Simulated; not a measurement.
# Relaxing random alloy of the tetragonal HfO2 with Si on Hf sites line, x = 0.1875 (96 atoms)

Wanted: the relaxed structure of random alloy of the tetragonal HfO2 with Si on Hf sites line, x = 0.1875 (96 atoms) and its electronic structure.

Program: an electronic-structure code. Level of theory: Kohn-Sham DFT, PBE, PAW (set soft_2), plane waves. Results are calculated unless marked as measured.

This is a report of a sequence of runs, with most program output left out.

**1. The starting structure**

The cell holds 96 atoms: 26 Hf, 64 O and 6 Si. Its edges and angles: a = 10.020 Å, b = 10.020 Å, c = 10.322 Å, α = 90.0°, β = 90.0°, γ = 90.0°. It derives from HfO2 (tetragonal HfO2 with Si on Hf sites) and SiO2, repeated 2×2×2. Tetragonal HfO2 with Si on Hf sites: 96 atoms, 6 of 32 Hf sites given to Si at random, cell and internal coordinates interpolated linearly between the end members (Vegard's rule); not relaxed, displaced by a Gaussian of 0.02 Å. Lattice constants are starting values near those of PBE.

Limits known from the start: The host structure and its lattice constant were typed by rule, without a check against the phase diagram. Spin–orbit coupling is left out, which matters for the levels of the heavy elements.

**2. Single point at the start**

A single point comes first, to see the forces before anything moves.

input.yaml reads:

```yaml
crystal:
  lattice:
    - [10.02043, 0.0, 0.0]
    - [0.0, 10.02043, 0.0]
    - [0.0, 0.0, 10.32235]
  atoms:
    - { symbol: Hf, position: [0.25324, 0.37378, 0.12398] }
    - { symbol: Hf, position: [0.24786, 0.12673, 0.37054] }
    - { symbol: O, position: [0.12848, 0.99848, 0.02562] }
    - { symbol: O, position: [0.1245, 0.00292, 0.27101] }
    - { symbol: O, position: [0.37436, 0.99923, 0.4772] }
    - { symbol: O, position: [0.3728, 0.99966, 0.2233] }
    - { symbol: Si, position: [8.0e-05, 0.12616, 0.12287] }
    - { symbol: Hf, position: [0.00228, 0.3768, 0.37597] }
    - { symbol: O, position: [0.3768, 0.24864, 0.02476] }
    - { symbol: O, position: [0.37313, 0.24947, 0.27603] }
    - { symbol: O, position: [0.12362, 0.24921, 0.47367] }
    - { symbol: O, position: [0.12331, 0.24866, 0.22498] }
    - { symbol: Hf, position: [0.24777, 0.37547, 0.62822] }
    - { symbol: Si, position: [0.25148, 0.12462, 0.87328] }
    - { symbol: O, position: [0.12351, 0.00338, 0.5251] }
    - { symbol: O, position: [0.12373, 0.00038, 0.77907] }
    - { symbol: O, position: [0.37524, 0.00123, 0.97558] }
    - { symbol: O, position: [0.3743, 0.99772, 0.72432] }
    - { symbol: Hf, position: [0.99958, 0.12617, 0.62663] }
    - { symbol: Hf, position: [0.00186, 0.37557, 0.87671] }
    - { symbol: O, position: [0.37349, 0.2525, 0.52599] }
    - { symbol: O, position: [0.37441, 0.25098, 0.77485] }
    - { symbol: O, position: [0.12726, 0.25303, 0.97923] }
    - { symbol: O, position: [0.12221, 0.24712, 0.72402] }
    - { symbol: Hf, position: [0.25032, 0.87675, 0.12561] }
    - { symbol: Hf, position: [0.24596, 0.62439, 0.3766] }
    - { symbol: O, position: [0.12546, 0.50152, 0.02457] }
    - { symbol: O, position: [0.1246, 0.50037, 0.27579] }
    - { symbol: O, position: [0.3754, 0.50024, 0.4737] }
    - { symbol: O, position: [0.37575, 0.50024, 0.22719] }
    - { symbol: Si, position: [0.00239, 0.62537, 0.12427] }
    - { symbol: Hf, position: [0.99873, 0.87585, 0.37515] }
    - { symbol: O, position: [0.37431, 0.75009, 0.0238] }
    - { symbol: O, position: [0.37639, 0.74911, 0.27737] }
    - { symbol: O, position: [0.12581, 0.75118, 0.47288] }
    - { symbol: O, position: [0.12534, 0.75148, 0.22315] }
    - { symbol: Hf, position: [0.24947, 0.87507, 0.62234] }
    - { symbol: Hf, position: [0.25063, 0.62669, 0.87333] }
    - { symbol: O, position: [0.1257, 0.49738, 0.52493] }
    - { symbol: O, position: [0.12178, 0.50224, 0.77579] }
    - { symbol: O, position: [0.37495, 0.49845, 0.97747] }
    - { symbol: O, position: [0.37893, 0.49629, 0.7274] }
    - { symbol: Hf, position: [0.00325, 0.62567, 0.62268] }
    - { symbol: Si, position: [0.00172, 0.87464, 0.87383] }
    - { symbol: O, position: [0.37254, 0.7511, 0.52654] }
    - { symbol: O, position: [0.37376, 0.75104, 0.77278] }
    - { symbol: O, position: [0.1266, 0.75009, 0.97464] }
    - { symbol: O, position: [0.1248, 0.75173, 0.72645] }
    - { symbol: Hf, position: [0.75106, 0.37527, 0.12515] }
    - { symbol: Hf, position: [0.75123, 0.12546, 0.37632] }
    - { symbol: O, position: [0.62438, 0.99514, 0.02701] }
    - { symbol: O, position: [0.62937, 0.00088, 0.27481] }
    - { symbol: O, position: [0.87473, 0.99976, 0.47503] }
    - { symbol: O, position: [0.87276, 0.99897, 0.22307] }
    - { symbol: Hf, position: [0.5005, 0.12441, 0.12596] }
    - { symbol: Si, position: [0.49965, 0.37697, 0.37541] }
    - { symbol: O, position: [0.87937, 0.24622, 0.02375] }
    - { symbol: O, position: [0.8768, 0.25505, 0.27452] }
    - { symbol: O, position: [0.62509, 0.24955, 0.47758] }
    - { symbol: O, position: [0.62443, 0.25136, 0.22438] }
    - { symbol: Si, position: [0.74746, 0.37563, 0.62597] }
    - { symbol: Hf, position: [0.75258, 0.12478, 0.8738] }
    - { symbol: O, position: [0.62612, 0.00048, 0.52554] }
    - { symbol: O, position: [0.62485, 0.00232, 0.77572] }
    - { symbol: O, position: [0.8788, 0.00222, 0.97628] }
    - { symbol: O, position: [0.87175, 0.0012, 0.72581] }
    - { symbol: Hf, position: [0.50162, 0.12708, 0.62422] }
    - { symbol: Hf, position: [0.50164, 0.37388, 0.87879] }
    - { symbol: O, position: [0.87234, 0.24649, 0.5218] }
    - { symbol: O, position: [0.87322, 0.24777, 0.77879] }
    - { symbol: O, position: [0.62435, 0.24732, 0.97716] }
    - { symbol: O, position: [0.62383, 0.24753, 0.7267] }
    - { symbol: Hf, position: [0.75124, 0.87413, 0.12773] }
    - { symbol: Hf, position: [0.75026, 0.62823, 0.37597] }
    - { symbol: O, position: [0.62811, 0.50022, 0.02264] }
    - { symbol: O, position: [0.62989, 0.49891, 0.27461] }
    - { symbol: O, position: [0.8736, 0.49959, 0.47547] }
    - { symbol: O, position: [0.8754, 0.50132, 0.22847] }
    [... 12 atom lines left out ...]
    - { symbol: Hf, position: [0.50167, 0.62808, 0.62647] }
    - { symbol: Hf, position: [0.50177, 0.87325, 0.87332] }
    - { symbol: O, position: [0.87212, 0.75246, 0.52451] }
    - { symbol: O, position: [0.87779, 0.74844, 0.77415] }
    - { symbol: O, position: [0.62519, 0.75184, 0.97512] }
    - { symbol: O, position: [0.62542, 0.75003, 0.72534] }
kpoints:
  mp_grid: { grid: [2, 2, 2] }
hamiltonian:
  xc: pbe
scf:
  occupations: { method: fermi_dirac, width: 0.025 }
output:
  forces: true
```

On the command line:

```console
> dft run input.yaml --threads 6 --pin off --max-ram 102400MiB --backend cuda --events-out ev --progress --plain --runs-dir out
```

Run time: 9 s. Hardware: 1 × NVIDIA H100 80GB HBM3 with 6 threads of AMD EPYC 7R13 (Zen 3), shared host; peak memory 1.3 GiB; 9.7 s of CPU time.

That memory is the host's; the program planned up to 17.1 GiB on the GPU.

The run gave:

```yaml
free_energy: -449013.9605 eV
free_energy_per_atom: -4677.2288 eV/atom
scf_cycles: 10
r_m_s_force_component: 0.9655 eV/Å
longest_force: 3.624 eV/Å
fermi_energy: 15.03 eV
```

The r.m.s. force component of 0.97 eV/Å sets the starting point.

Length of the force by element:

| element | coordination | atoms | mean length of the force (eV/Å) | spread | least | most |
| --- | --- | --- | --- | --- | --- | --- |
| Hf | all | 26 | 0.866 | 0.367 | 0.175 | 1.49 |
| O | all | 64 | 1.50 | 1.25 | 0.0434 | 3.62 |
| Si | all | 6 | 0.559 | 0.143 | 0.343 | 0.725 |

**3. Cell and atoms relaxed**

The cell is relaxed with the atoms, since the starting lattice needn't suit this functional.

input.yaml, as its differences from that of step 2:

```diff
@@ -15 +15,5 @@
   forces: true
+relax:
+  f_tol: 0.04
+  max_steps: 150
+  cell: {}
```

The job ended after 83 s (1 × NVIDIA H100 80GB HBM3 with 6 threads; peak memory 1.5 GiB; 2.9 min of CPU time).

That memory is the host's; the program planned up to 17.5 GiB on the GPU.

The program notes that the band table was not solved further than the SCF left it.

Step by step:

| step | energy less that of the first step (eV) | largest force component (eV/Å) | pressure (GPa) | volume (Å³) |
| --- | --- | --- | --- | --- |
| 1 | 0.0000 | 2.5431 | 2.37 | 1036.46 |
| 2 | -8.3396 | 2.0783 | -4.82 | 1054.74 |
| 3 | -15.3933 | 1.8498 | -5.02 | 1059.46 |
| 4 | -20.6017 | 1.2123 | -2.71 | 1057.63 |
| 5 | -23.0303 | 0.6390 | -1.43 | 1058.57 |
| 6 | -24.1419 | 0.3599 | -0.69 | 1060.69 |
| 7 | -24.5442 | 0.7736 | -0.07 | 1061.18 |
| 8 | -24.8128 | 0.7121 | 0.14 | 1063.04 |
| 9 | -24.9058 | 0.5967 | 0.29 | 1066.09 |
| 10 | -25.0851 | 0.3014 | 0.01 | 1067.03 |
| 11 | -25.1603 | 0.5870 | -0.22 | 1072.22 |
| 12 | -25.2115 | 0.2765 | 0.21 | 1074.08 |
| 13 | -25.3302 | 0.1272 | 0.01 | 1075.30 |
| 14 | -25.3349 | 0.0747 | 0.01 | 1075.76 |
| 15 | -25.3387 | 0.0196 | 0.00 | 1075.57 |
| 16* | -25.6051 | 0.0181 | 0.39 | 1075.57 |
| 17 | -25.5969 | 0.0317 | -0.01 | 1078.37 |
| 18 | -25.5982 | 0.0070 | 0.02 | 1078.23 |
| 19* | -25.6109 | 0.0070 | 0.02 | 1078.23 |

Relaxation steps marked * repeat the geometry before them on a plane-wave basis chosen anew for their cell, so energy and pressure can jump there.

| cell as run | before | after | change |
| --- | --- | --- | --- |
| a (Å) | 10.020 | 9.959 | -0.6 % |
| b (Å) | 10.020 | 10.203 | +1.8 % |
| c (Å) | 10.322 | 10.611 | +2.8 % |
| α (°) | 90.00 | 89.48 | -0.6 % |
| β (°) | 90.00 | 90.10 | +0.1 % |
| γ (°) | 90.00 | 89.42 | -0.6 % |
| volume (Å³/atom) | 10.80 | 11.23 | +4.0 % |

The atoms that moved most (Å, as changes of fractional coordinates times the final cell):

| atom | dx | dy | dz | length |
| --- | --- | --- | --- | --- |
| O16 | 0.483 | 0.741 | -0.105 | 0.891 |
| O47 | -0.239 | 0.633 | -0.390 | 0.781 |
| O65 | -0.220 | -0.715 | -0.003 | 0.748 |
| O66 | 0.581 | -0.333 | 0.276 | 0.724 |
| O89 | -0.304 | -0.645 | -0.086 | 0.718 |
| O81 | -0.002 | -0.613 | 0.366 | 0.714 |
| O24 | -0.117 | 0.651 | -0.220 | 0.697 |
| O36 | -0.224 | -0.533 | -0.351 | 0.676 |

The relaxation changed the energy by -267 meV/atom, and atoms moved by 0.44 Å r.m.s., 0.89 Å at most.

**4. Structure statistics after relaxation**

Bonds before and after, by the cutoffs listed below:

| pair | bonds before | bonds after | mean before (Å) | mean after (Å) | spread before (Å) | spread after (Å) |
| --- | --- | --- | --- | --- | --- | --- |
| O-Hf | 208 | 188 | 2.201 | 2.201 | 0.152 | 0.162 |
| O-Si | 24 | 24 | 2.053 | 1.675 | 0.026 | 0.023 |

Density 8.98 g/cm³, 11.23 Å³ an atom.

Pair distribution functions g(r), in bins of 0.2 Å:

| r (Å) | total | O-O | O-Hf | O-Si | Hf-Hf | Hf-Si | Si-Si |
| --- | --- | --- | --- | --- | --- | --- | --- |
| 1.60 | 0.70 | 0.00 | 0.00 | 8.45 | 0.00 | 0.00 | 0.00 |
| 1.80 | 0.09 | 0.00 | 0.00 | 1.12 | 0.00 | 0.00 | 0.00 |
| 2.00 | 1.34 | 0.00 | 3.72 | 0.00 | 0.00 | 0.00 | 0.00 |
| 2.20 | 1.63 | 0.00 | 4.51 | 0.00 | 0.00 | 0.00 | 0.00 |
| 2.40 | 0.64 | 0.28 | 1.43 | 0.00 | 0.00 | 0.00 | 0.00 |
| 2.60 | 1.62 | 3.25 | 0.39 | 0.47 | 0.00 | 0.00 | 0.00 |
| 2.80 | 1.46 | 2.76 | 0.26 | 1.70 | 0.00 | 0.00 | 0.00 |
| 3.00 | 0.77 | 1.40 | 0.26 | 0.63 | 0.00 | 0.00 | 0.00 |
| 3.20 | 0.41 | 0.62 | 0.15 | 0.44 | 0.00 | 1.06 | 0.00 |
| 3.40 | 0.77 | 0.86 | 0.06 | 0.00 | 2.91 | 4.29 | 0.00 |
| 3.60 | 1.12 | 0.55 | 0.57 | 1.02 | 5.30 | 5.83 | 0.00 |
| 3.80 | 0.96 | 0.56 | 1.14 | 0.94 | 2.58 | 0.59 | 1.58 |
| 4.00 | 1.29 | 0.92 | 1.76 | 1.73 | 0.64 | 1.37 | 3.06 |
| 4.20 | 1.29 | 1.06 | 1.58 | 2.29 | 0.51 | 0.31 | 1.40 |
| 4.40 | 1.12 | 1.09 | 1.44 | 1.34 | 0.00 | 0.14 | 1.27 |
| 4.60 | 0.96 | 0.82 | 1.44 | 0.79 | 0.06 | 0.00 | 0.00 |
| 4.80 | 0.71 | 0.65 | 0.94 | 0.44 | 0.43 | 0.35 | 0.00 |
| 5.00 | 0.88 | 1.10 | 0.70 | 0.36 | 1.06 | 0.90 | 0.98 |
| 5.20 | 1.16 | 1.48 | 0.77 | 1.35 | 0.90 | 1.12 | 0.85 |
| 5.40 | 1.02 | 1.25 | 0.84 | 1.46 | 0.31 | 0.66 | 0.00 |
| 5.60 | 0.88 | 0.87 | 1.04 | 1.10 | 0.28 | 0.27 | 0.00 |
| 5.80 | 0.75 | 0.80 | 0.79 | 0.46 | 0.79 | 0.24 | 0.71 |
| 6.00 | 0.98 | 1.10 | 0.67 | 0.77 | 1.30 | 2.05 | 4.61 |
| 6.20 | 1.12 | 1.00 | 1.04 | 0.64 | 2.27 | 1.94 | 3.13 |
| 6.40 | 1.27 | 1.08 | 1.27 | 1.47 | 2.12 | 1.49 | 0.59 |
| 6.60 | 1.08 | 1.00 | 1.17 | 1.00 | 1.44 | 0.96 | 0.55 |
| 6.80 | 0.89 | 0.90 | 0.91 | 0.87 | 0.66 | 1.07 | 0.00 |
| 7.00 | 0.85 | 0.82 | 0.79 | 1.32 | 0.64 | 1.34 | 0.49 |

Bonds by pair of elements; cutoffs follow the first minimum of g(r), held within bounds set by covalent radii, and pairs that aren't listed don't count as bonded:

| pair A-B | cutoff (Å) | bonds | mean length (Å) | spread (Å) | shortest (Å) | B about A | A about B |
| --- | --- | --- | --- | --- | --- | --- | --- |
| O-Hf | 2.82 | 188 | 2.20 | 0.162 | 1.98 | 2.94 | 7.23 |
| O-Si | 2.12 | 24 | 1.68 | 0.023 | 1.62 | 0.375 | 4 |

How many atoms have how many bonded neighbours:

| element | mean | 2 | 3 | 4 | 6 | 7 | 8 |
| --- | --- | --- | --- | --- | --- | --- | --- |
| Hf | 7.23 | 0 | 0 | 0 | 3 | 14 | 9 |
| O | 3.31 | 2 | 40 | 22 | 0 | 0 | 0 |
| Si | 4 | 0 | 0 | 6 | 0 | 0 | 0 |

Bond angles, per cent of each kind in bins of 5°:

| angle (°) | O-Hf-O | Hf-O-Hf | Hf-O-Si | O-Si-O |
| --- | --- | --- | --- | --- |
| 55–60 | 0.2 | 0.0 | 0.0 | 0.0 |
| 60–65 | 0.7 | 0.0 | 0.0 | 0.0 |
| 65–70 | 7.3 | 0.0 | 0.0 | 0.0 |
| 70–75 | 19.8 | 0.0 | 0.0 | 0.0 |
| 75–80 | 13.4 | 0.0 | 0.0 | 0.0 |
| 80–85 | 3.9 | 0.0 | 0.0 | 0.0 |
| 85–90 | 3.5 | 2.5 | 3.7 | 0.0 |
| 90–95 | 3.5 | 3.0 | 0.0 | 0.0 |
| 95–100 | 4.7 | 10.5 | 0.0 | 8.3 |
| 100–105 | 1.9 | 17.0 | 0.0 | 27.8 |
| 105–110 | 3.4 | 21.0 | 0.0 | 22.2 |
| 110–115 | 5.2 | 16.0 | 14.8 | 16.7 |
| 115–120 | 3.4 | 9.0 | 18.5 | 11.1 |
| 120–125 | 4.1 | 4.0 | 31.5 | 5.6 |
| 125–130 | 4.6 | 10.0 | 22.2 | 8.3 |
| 130–135 | 4.1 | 4.5 | 5.6 | 0.0 |
| 135–140 | 1.9 | 2.5 | 1.8 | 0.0 |
| 140–145 | 1.4 | 0.0 | 1.8 | 0.0 |
| 145–150 | 1.0 | 0.0 | 0.0 | 0.0 |
| 150–155 | 3.4 | 0.0 | 0.0 | 0.0 |
| 155–160 | 4.6 | 0.0 | 0.0 | 0.0 |
| 160–165 | 2.4 | 0.0 | 0.0 | 0.0 |
| 165–170 | 0.7 | 0.0 | 0.0 | 0.0 |
| 170–175 | 0.8 | 0.0 | 0.0 | 0.0 |
| 175–180 | 0.3 | 0.0 | 0.0 | 0.0 |

Bond angles (no mean is given where the spread exceeds 20°):

| angle | count | mean (°) | spread (°) |
| --- | --- | --- | --- |
| O-Hf-O | 591 | - | - |
| Hf-O-Hf | 200 | 111 | 11.3 |
| Hf-O-Si | 54 | 121 | 9.1 |
| O-Si-O | 36 | 110 | 8.1 |

Bond length by coordination (bonds to H left out):

| element | coordination | atoms | mean bond length (Å) |
| --- | --- | --- | --- |
| Hf | 6 | 3 | 2.12 |
| Hf | 7 | 14 | 2.19 |
| Hf | 8 | 9 | 2.24 |
| O | 2 | 2 | 1.84 |
| O | 3 | 40 | 2.08 |
| O | 4 | 22 | 2.23 |

By these cutoffs 54 % of Hf atoms have 7, 62 % of O atoms have 3 and all Si atoms have 4 bonded neighbours.

(Part 1 of 2 ends here.)

[Logs are printed without paths, hosts, clocks, repeated set-up lines and the standing remarks that a program may print on its own settings, such as how far it seeks lower states.]

[Hosts, paths, dates, database ids (printed as entryN), source tags and the programs' standing remarks are cut or masked in the printed files.]
